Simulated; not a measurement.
# From contact to tunnelling in a linear Al chain, part 2 of 4

Aim: how does the conductance of a linear Al chain fall as one bond is opened?

DFT PBE, plane waves, PAW; relaxation of a chain's period (the session's first sound run).

So far. Step 2 (Relaxing the period): The cell's length comes to 2.415 Å with no moment.

## Step 3: The wire at its relaxed period

This step: DFT PBE, plane waves, PAW; channels and complex bands of a perfect chain.

At the relaxed period the Bloch states of the perfect chain are found at each energy: those that move forward count the open channels, and those that decay describe how a disturbance dies away inside the wire itself. An energy step of 0.035 eV is under the 0.039 eV that the program asks for its thermal average at 300 K.

input.yaml

```yaml
crystal:
  lattice:
    - [7.5, 0.0, 0.0]
    - [0.0, 7.5, 0.0]
    - [0.0, 0.0, 2.4151928503]
  atoms:
    - { symbol: Al, position: [0.5, 0.5, 0.0] }
kpoints:
  mp_grid: { grid: [1, 1, 34] }
scf:
  occupations: { method: fermi_dirac, width: 0.05 }
hamiltonian:
  xc: pbe
output:
  transmission:
    e_range: [-2, 2]
    de: 0.035
    kmesh: [1, 1]
    reduced_basis: true
    leads: [[0, 0]]
```

On the command line:

```sh
$ dft run input.yaml --threads 4 --pin off --max-ram 8192MiB --backend cpu --events-out ev --progress --plain --runs-dir out
```

Numbers of over 12 decimals in the logs are rounded to 6 here.

What it wrote:

```text
[...]
Crystal: 1 atoms, lattice volume = 135.855 Å³
Basis set: ecut = 420 eV, 2633 PW (Γ)
Bands: 6, of which v1, the nominal top of the filled ones, is band 2 counted from 1 (1 counted from 0)
Symmetry: 16 space group operations
[...]
k-points: 18 of 34
[...]
SCF iter   1: F=—  HF=-535.565874 eV  |F-HF|=—  |Δ(HF+E_count)|=         —  Δρ=2.06e-3  dr2=6.69e-3  ethr=1.77e-3  ⟨swp⟩=7.1  Hψ=1223  notcnv=0
[...]
SCF iter   6: F=-535.567331 eV  HF=-535.567331 eV  |F-HF|=4.07e-10  |Δ(HF+E_count)|=   7.79e-9  Δρ=4.52e-7  dr2=5.73e-10  ethr=4.35e-10  ⟨swp⟩=2.4  Hψ=384  notcnv=0
SCF 1 converged in 6 iterations: F = -535.567331 eV  dr2 = 5.73e-10
[...]
transmission: 3 of 18 steps passed
transmission: 6 of 18 steps passed
[...]
transmission: 18 of 18 steps passed
SCF converged after 6 iterations
Free energy (F): -535.567331 eV
[...]
Internal energy: -535.556179 eV  (E = F + TS)
E sigma→0 (E₀):  -535.561755 eV
Entropy (-TS):   -0.011152 eV (-11.152 meV/atom)
Fermi energy:    -2.520594 eV
[...]
--- Band table (eV; the first three rows and the last of 18) ---
[...]
--- Transmission ---
  basis      : 497 plane waves across, 3 finite elements along
  points     : 1, standing for a mesh of 1 x 1
  filling    : by the input's occupations and mesh, since the crystals that have channels conduct as metals do. If one of these is a semiconductor, that mesh has misplaced its level
  energies   : 115 from -2.000000 to 1.990000 eV about the Fermi level, 0.035000 eV apart; the leads are filled to 0.000000 eV, and channels, transmission and decay are at -0.005000 eV
  crystal 0  : Al1, at the sites [0, 0], period 2.4152 Å: whole cells are its period
    offset         : up to 0.0000 Å between an atom of the period and one for which it stands
    filled         : 2.4 meV over the level at which it is neutral
    channels       : 2.000000e0 a spin
    conductance    : 2.7549e14 S/m² at 300 K; may be off by some 0.0 % by where its bands' edges are placed, 0.0 % from the distance to neutral
```

The job ended after 6.3 s (4 threads of Arm Neoverse V1, shared host; peak memory 0.37 GiB; 20 s of CPU time).

In the SCF lines HF is the Harris–Foulkes energy and dr2 the Hartree energy of the density residual, in eV; the loop may stop once dr2 is under the threshold and the program's other checks hold. Hψ counts applications of the Hamiltonian.

Numbers from this step:

| Item | Value |
| --- | --- |
| channels at the energy nearest the Fermi level, one spin | 2 |
| conductance of the lead as this run defines it | 2.000 G₀ |
| band gap | 0 eV |

Open channels of the lead, one spin against energy, zero at the Fermi level:

| energy (eV) | open channels of the lead, one spin |
| --- | --- |
| -2.00 | 1 |
| -1.90 | 1 |
| -1.79 | 1 |
| -1.69 | 1 |
| -1.58 | 1 |
| -1.48 | 1 |
| -1.37 | 1 |
| -1.23 | 0 |
| -1.12 | 0 |
| -1.02 | 0 |
| -0.92 | 0 |
| -0.81 | 0 |
| -0.70 | 0 |
| -0.60 | 0 |
| -0.49 | 0 |
| -0.39 | 0 |
| -0.28 | 2 |
| -0.18 | 2 |
| -0.07 | 2 |
| -0.01 | 2 |
| 0.07 | 2 |
| 0.17 | 2 |
| 0.28 | 2 |
| 0.38 | 2 |
| 0.48 | 2 |
| 0.59 | 2 |
| 0.69 | 2 |
| 0.80 | 3 |
| 0.91 | 3 |
| 1.01 | 3 |
| 1.11 | 3 |
| 1.22 | 3 |
| 1.36 | 3 |
| 1.47 | 3 |
| 1.57 | 3 |
| 1.68 | 3 |
| 1.78 | 3 |
| 1.89 | 3 |
| 1.99 | 3 |

The slowest values at each energy, most degenerate partners merged, listed up to 1.5 1/Å. The Im kz of the slowest decaying states by energy, zero at the Fermi level:

```
energy (eV)  decay 1 (Å⁻¹)  decay 2 (Å⁻¹)  decay 3 (Å⁻¹)  decay 4 (Å⁻¹)
     -2.000          0.676           1.12           1.25           1.37
     -1.790          0.630           1.10           1.23           1.35
     -1.615          0.590           1.08           1.21           1.34
     -1.405          0.537           1.05           1.19           1.32
     -1.195         0.0504          0.479           1.02           1.17
     -0.985         0.0845          0.413          0.996           1.14
     -0.810         0.0999          0.348          0.973           1.12
     -0.600          0.111          0.249          0.944           1.10
     -0.390         0.0551          0.116          0.915           1.07
     -0.215          0.116          0.889           1.05           1.19
     -0.005          0.112          0.858           1.02           1.17
      0.205          0.103          0.825          0.996           1.14
      0.415         0.0867          0.791          0.968           1.12
      0.590         0.0653          0.761          0.944           1.10
      0.800          0.724          0.914           1.07           1.19
      1.010          0.684          0.884           1.05           1.17
      1.185          0.650          0.857           1.03           1.15
      1.395          0.605          0.824          0.998           1.12
      1.605          0.557          0.790          0.970           1.10
      1.815          0.505          0.754          0.941           1.07
```

By hand: the program gives 2.7549 × 10^14 S/m² over the cell's cross-section of 56.25 Å² = 5.625 × 10^-19 m², so one cell conducts 1.550 × 10^-4 S. Divided by G0 = 2e²/h = 7.748 × 10^-5 S this is 2.00 G0, a resistance of 6.45 kΩ.

At the computed energy nearest the Fermi level there are 2 channels a spin, and the thermal average gives 2.00 G₀.

## Step 4: Transmission between the leads, stretch of the bond -0.2 Å

This step: DFT PBE, plane waves, PAW; transmission of a junction in a chain.

System of this step: linear Al chain. The cell holds 13 atoms: 13 Al. Cell: a = 7.500 Å, b = 7.500 Å, c = 31.198 Å, α = 90.0°, β = 90.0°, γ = 90.0°. Vacuum lies along a and b. The structure's axis is c.

The cell is now read as a scatterer between two semi-infinite leads, named by two sites one period apart. The scattering states in its self-consistent potential are matched to the leads' states at each energy. One point across is taken, as for a wire in vacuum.

input.yaml

```yaml
crystal:
  lattice:
    - [7.5, 0.0, 0.0]
    - [0.0, 7.5, 0.0]
    - [0.0, 0.0, 31.1975070541]
  atoms:
    - { symbol: Al, position: [0.5, 0.5, 0.0] }
    - { symbol: Al, position: [0.5, 0.5, 0.077416213] }
    - { symbol: Al, position: [0.5, 0.5, 0.154832426] }
    - { symbol: Al, position: [0.5, 0.5, 0.232248639] }
    - { symbol: Al, position: [0.5, 0.5, 0.309664852] }
    - { symbol: Al, position: [0.5, 0.5, 0.387081065] }
    - { symbol: Al, position: [0.5, 0.5, 0.458086509] }
    - { symbol: Al, position: [0.5, 0.5, 0.535502722] }
    - { symbol: Al, position: [0.5, 0.5, 0.612918935] }
    - { symbol: Al, position: [0.5, 0.5, 0.690335148] }
    - { symbol: Al, position: [0.5, 0.5, 0.767751361] }
    - { symbol: Al, position: [0.5, 0.5, 0.845167574] }
    - { symbol: Al, position: [0.5, 0.5, 0.922583787] }
kpoints:
  mp_grid: { grid: [1, 1, 4] }
scf:
  occupations: { method: fermi_dirac, width: 0.05 }
hamiltonian:
  xc: pbe
output:
  transmission:
    e_range: [-2, 2]
    de: 0.035
    kmesh: [1, 1]
    reduced_basis: true
    leads: [[12, 0]]
  dos: { projected: true, e_range: [-4, 3] }
  write_potential: true
  write_density: true
  volumetric_format: npy
```

What it wrote:

```text
[...]
Crystal: 13 atoms, lattice volume = 1754.860 Å³
Basis set: ecut = 420 eV, 34361 PW (Γ)
Bands: 33, of which v1, the nominal top of the filled ones, is band 20 counted from 1 (19 counted from 0)
Symmetry: 16 space group operations
[...]
k-points: 3 of 4
[...]
SCF iter   1: F=—  HF=-6962.163207 eV  |F-HF|=—  |Δ(HF+E_count)|=         —  Δρ=2.15e-3  dr2=1.56e-1  ethr=1.77e-3  ⟨swp⟩=7.7  Hψ=564  notcnv=0
[...]
SCF iter   8: F=-6962.176455 eV  HF=-6962.176455 eV  |F-HF|=1.13e-8  |Δ(HF+E_count)|=   3.72e-8  Δρ=6.34e-7  dr2=2.50e-8  ethr=2.56e-10  ⟨swp⟩=8.3  Hψ=331  notcnv=0
SCF 1 converged in 8 iterations: F = -6962.176455 eV  dr2 = 2.50e-8
[...]
transmission: 39 of 234 steps passed
transmission: 78 of 234 steps passed
[...]
transmission: 234 of 234 steps passed
WARN: The output density's exchange-correlation potential varies sharply where the density is thin. Do not read a vacuum level from v_tot or v_xc, or from such a field of the output density. On a cell that repeats whose density bears no net charge and no dipole along the vacuum's axis use v_es (v_loc + v_h of the components); under efield.dipole_correction with no amplitude use v_es + v_field, which holds any externa [...]
SCF converged after 8 iterations
Free energy (F): -6962.176455 eV
[...]
Internal energy: -6962.031187 eV  (E = F + TS)
E sigma→0 (E₀):  -6962.103821 eV
Entropy (-TS):   -0.145268 eV (-11.174 meV/atom)
Fermi energy:    -2.525354 eV
[...]
--- Band table (eV) ---
  k-point 0: bands = [... 16 lower, -2.7758, -2.7585, -2.7585, -2.3501, -2.3501, -2.3217, -2.3217, -1.6433, ... 9 higher]
  k-point 1: bands = [... 16 lower, -2.8302, -2.6861, -2.6861, -2.4709, -2.4709, -2.1834, -2.1834, -1.8231, ... 9 higher]
  k-point 2: bands = [... 16 lower, -2.8683, -2.5953, -2.5953, -2.5795, -2.5795, -2.0347, -2.0347, -1.9894, ... 9 higher]
--- Transmission ---
  basis      : 497 plane waves across, 39 finite elements along
  points     : 1, standing for a mesh of 1 x 1
[...]
crystal 0  : Al1, at the sites [12, 0], period 2.4152 Å, over 31.40 Å; its Hamiltonian steps by up to 1.7 meV
[...]
filled         : 5.8 meV over the level at which it is neutral
    channels       : 2.000000e0 a spin
[...]
junction   : crystal 0 to crystal 0, -1.91 to 26.88 Å
    transmission   : 1.972342e0 a spin
    error estimate : 1.252977e-3 a spin from the reduction of the transverse basis, at the most 2.901276e-3 at -0.285000 eV
    conductance    : 2.7151e14 S/m² at 300 K (2.7150e14 on every other energy)
    error estimate : 0.0 % from the energy spacing and 0.0 % from band edges of the leads and from resonances (wavevectors taken as independent; lower de), 0.0 % from the reduction of the transverse basis, 0.0 % from the steps of its leads' Hamiltonians or their offsets (lay more layers), 0.0 % from the distance to neutral
    resistance     : 5.3231e-5 Ω µm² beyond half of each lead's own
```

The job ended after 20 s (4 threads; peak memory 1.6 GiB).

Numbers from this step:

- energy at zero smearing: -6962.1038 eV
- transmission at the energy nearest the Fermi level, one spin: 1.972
- step of the lead's Hamiltonian: 1.7 meV
- conductance of the junction: 1.971 G₀

Transmission, one spin against energy, zero at the Fermi level:

energy (eV), transmission, one spin and a bar:
```
   -2.000       1.00 ##########
   -1.790       1.00 ##########
   -1.615       1.00 ##########
   -1.405       0.98 ##########
   -1.195       0.00 
   -0.985       0.00 
   -0.810       0.00 
   -0.600       0.00 
   -0.390       0.00 
   -0.215       1.94 ####################
   -0.005       1.97 #####################
    0.205       1.95 ####################
    0.415       1.93 ####################
    0.590       1.92 ####################
    0.800       2.15 ######################
    1.010       2.68 ############################
    1.185       2.77 #############################
    1.395       2.82 ##############################
    1.605       2.85 ##############################
    1.815       2.87 ##############################
```

The open channels of the lead, one spin by energy, zero at the Fermi level:

energy (eV), open channels of the lead, one spin and a bar:
```
    -2.00       1.00 ##########
    -1.90       1.00 ##########
    -1.79       1.00 ##########
    -1.69       1.00 ##########
    -1.58       1.00 ##########
    -1.48       1.00 ##########
    -1.37       1.00 ##########
    -1.23       0.00 
    -1.12       0.00 
    -1.02       0.00 
    -0.92       0.00 
    -0.81       0.00 
    -0.70       0.00 
    -0.60       0.00 
    -0.49       0.00 
    -0.39       0.00 
    -0.28       2.00 ####################
    -0.18       2.00 ####################
    -0.07       2.00 ####################
    -0.01       2.00 ####################
     0.07       2.00 ####################
     0.17       2.00 ####################
     0.28       2.00 ####################
     0.38       2.00 ####################
     0.48       2.00 ####################
     0.59       2.00 ####################
     0.69       2.00 ####################
     0.80       3.00 ##############################
     0.91       3.00 ##############################
     1.01       3.00 ##############################
     1.11       3.00 ##############################
     1.22       3.00 ##############################
     1.36       3.00 ##############################
     1.47       3.00 ##############################
     1.57       3.00 ##############################
     1.68       3.00 ##############################
     1.78       3.00 ##############################
     1.89       3.00 ##############################
     1.99       3.00 ##############################
```

Projected DOS an atom over height of the atomic layer and energy from the Fermi level. Layers: Al Al Al Al Al Al Al Al Al Al Al Al Al (hydrogen named only where alone); broadened by a Gaussian of 0.15 eV, since few k-points sample the long cell.

Ten even steps from '_' (0.01 states/eV) to '@' (1.94 states/eV), each cell a mean:
```
==--==--==----==--==--==--
**--**--++----++--**--**--
++++++==++----++==++++++++
--++======----======++--++
++++--++========++--++++--
**++**##++++++++##**++****
@@@@@@@@##%%%%##@@@@@@@@@@
%%%%%%%%%%@@@@%%%%%%%%%%%%
..........::::............
__________________________
__________________________
..........................
..........................
..........................
..........................
....__............__......
..__................__....
..........................
..........................
..........................
..........................
..........................
```
Columns: height of the atomic layer (Å) from 0 to 28.8; rows upwards: energy from the Fermi level (eV) from -3.98 to 1.47.

By hand: the program gives 2.7151 × 10^14 S/m² over the cell's cross-section of 56.25 Å² = 5.625 × 10^-19 m², so one cell conducts 1.527 × 10^-4 S. Divided by G0 = 2e²/h = 7.748 × 10^-5 S this is 1.97 G0, a resistance of 6.55 kΩ.

The conductance is 1.97 G₀, with 2 channels a spin open in the lead. The lead's Hamiltonian steps by 1.7 meV, which the program lets pass, though it counts in the error estimate.

## Step 5: Transmission, stretch of the bond 0.3 Å

The bond is now opened by 0.3 Å, the other bonds kept.

The cell differs from the one that the last finished run ended in (c 31.198 → 31.698 Å).

input.yaml, the sections that differ from step 4:

```yaml
crystal:
  lattice:
    - [7.5, 0.0, 0.0]
    - [0.0, 7.5, 0.0]
    - [0.0, 0.0, 31.6975070541]
  atoms:
    - { symbol: Al, position: [0.5, 0.5, 0.0] }
    - { symbol: Al, position: [0.5, 0.5, 0.076195041] }
    - { symbol: Al, position: [0.5, 0.5, 0.152390082] }
    - { symbol: Al, position: [0.5, 0.5, 0.228585123] }
    - { symbol: Al, position: [0.5, 0.5, 0.304780164] }
    - { symbol: Al, position: [0.5, 0.5, 0.380975205] }
    - { symbol: Al, position: [0.5, 0.5, 0.466634713] }
    - { symbol: Al, position: [0.5, 0.5, 0.542829754] }
    - { symbol: Al, position: [0.5, 0.5, 0.619024795] }
    - { symbol: Al, position: [0.5, 0.5, 0.695219836] }
    - { symbol: Al, position: [0.5, 0.5, 0.771414877] }
    - { symbol: Al, position: [0.5, 0.5, 0.847609918] }
    - { symbol: Al, position: [0.5, 0.5, 0.923804959] }
# kpoints, scf, hamiltonian, output: as in step 4
```

What it wrote:

```text
[...]
Crystal: 13 atoms, lattice volume = 1782.985 Å³
Basis set: ecut = 420 eV, 34833 PW (Γ)
Bands: 33, of which v1, the nominal top of the filled ones, is band 20 counted from 1 (19 counted from 0)
Symmetry: 16 space group operations
[...]
k-points: 3 of 4
[...]
SCF iter   1: F=—  HF=-6962.138156 eV  |F-HF|=—  |Δ(HF+E_count)|=         —  Δρ=2.38e-3  dr2=7.68e-1  ethr=1.77e-3  ⟨swp⟩=7.3  Hψ=545  notcnv=0
[...]
SCF iter   8: F=-6962.131469 eV  HF=-6962.131469 eV  |F-HF|=2.42e-8  |Δ(HF+E_count)|=   7.64e-9  Δρ=6.21e-7  dr2=3.90e-8  ethr=2.56e-10  ⟨swp⟩=5.3  Hψ=394  notcnv=0
SCF 1 converged in 8 iterations: F = -6962.131469 eV  dr2 = 3.90e-8
[...]
transmission: 40 of 240 steps passed
transmission: 80 of 240 steps passed
[...]
transmission: 240 of 240 steps passed
[...]
SCF converged after 8 iterations
Free energy (F): -6962.131469 eV
[...]
Internal energy: -6961.980608 eV  (E = F + TS)
E sigma→0 (E₀):  -6962.056039 eV
Entropy (-TS):   -0.150861 eV (-11.605 meV/atom)
Fermi energy:    -2.512809 eV
[...]
--- Band table (eV) ---
  k-point 0: bands = [... 16 lower, -2.7606, -2.7342, -2.7342, -2.3512, -2.3512, -2.3083, -2.3083, -1.6927, ... 9 higher]
  k-point 1: bands = [... 16 lower, -2.8087, -2.6686, -2.6686, -2.4607, -2.4607, -2.1823, -2.1823, -1.8404, ... 9 higher]
  k-point 2: bands = [... 16 lower, -2.8431, -2.5855, -2.5855, -2.5609, -2.5609, -2.0492, -2.0492, -1.9817, ... 9 higher]
--- Transmission ---
  basis      : 497 plane waves across, 40 finite elements along
  points     : 1, standing for a mesh of 1 x 1
[...]
filled         : 3.4 meV over the level at which it is neutral
    channels       : 2.000000e0 a spin
[...]
junction   : crystal 0 to crystal 0, -1.91 to 27.38 Å
    transmission   : 1.929902e0 a spin
[...]
conductance    : 2.6541e14 S/m² at 300 K (2.6538e14 on every other energy)
[...]
resistance     : 1.3786e-4 Ω µm² beyond half of each lead's own
```

Wall time 20 s (4 threads); peak memory 1.6 GiB.

This step gave:

```
energy at zero smearing                                      : -6962.0560 eV
transmission at the energy nearest the Fermi level, one spin : 1.930
step of the lead's Hamiltonian                               : 2.6 meV
conductance of the junction                                  : 1.927 G₀
```

Transmission, one spin against energy, zero at the Fermi level:

```
energy (eV)  transmission, one spin
     -2.000                   0.985
     -1.895                   0.989
     -1.790                   0.993
     -1.685                   0.996
     -1.615                   0.998
     -1.510                       1
     -1.405                   0.994
     -1.300                   0.733
     -1.195                       0
     -1.090                       0
     -0.985                       0
     -0.915                       0
     -0.810                       0
     -0.705                       0
     -0.600                       0
     -0.495                       0
     -0.390                       0
     -0.285                    1.75
     -0.215                    1.85
     -0.110                    1.92
     -0.005                    1.93
      0.100                    1.91
      0.205                    1.88
      0.310                    1.85
      0.415                    1.83
      0.485                    1.82
      0.590                    1.82
      0.695                    1.81
      0.800                    1.97
      0.905                    2.32
      1.010                    2.47
      1.115                    2.55
      1.185                    2.59
      1.290                    2.63
      1.395                    2.66
      1.500                    2.69
      1.605                    2.71
      1.710                    2.72
      1.815                    2.74
      1.885                    2.75
```

Projected DOS an atom over height of the atomic layer and energy from the Fermi level. Layers: Al Al Al Al Al Al Al Al Al Al Al Al Al (hydrogen named only where alone); broadened by a Gaussian of 0.15 eV, since few k-points sample the long cell.

Ten even steps from '_' (0.01 states/eV) to '@' (2.10 states/eV), each cell a mean:
```
==------::====::------====
--++::++::====::++::++--++
====--++--++++--++--====--
++==++++++####++++++==++--
====++--==++++==--++====++
++**++==********==++**++++
%%%%##%%@@%%%%@@%%##%%%%%%
##%%%%%%%%****%%%%%%%%####
..........................
__________________________
__________________________
..........................
..........................
..........................
....______....______......
__......__....__......____
........__....__........__
____....__....__....______
..__................__....
..__....__....__....__....
..........................
..........................
```
Columns: height of the atomic layer (Å) from 0 to 29.3 (not evenly spaced); rows upwards: energy from the Fermi level (eV) from -3.98 to 1.47.

The conductance is 1.93 G₀, with 2 channels a spin open in the lead. The conductance is 0.98 times that of the last run that gave one. The lead's Hamiltonian steps by 2.6 meV, which the program lets pass, though it counts in the error estimate.

(Part 2 of 4 ends here.)

[Logs are printed without paths, hosts, clocks, repeated set-up lines and the standing remarks that a program may print on its own settings, such as how far it seeks lower states.]

[Hosts, paths, dates, database ids (printed as entryN), source tags and the programs' standing remarks are cut or masked in the printed files.]
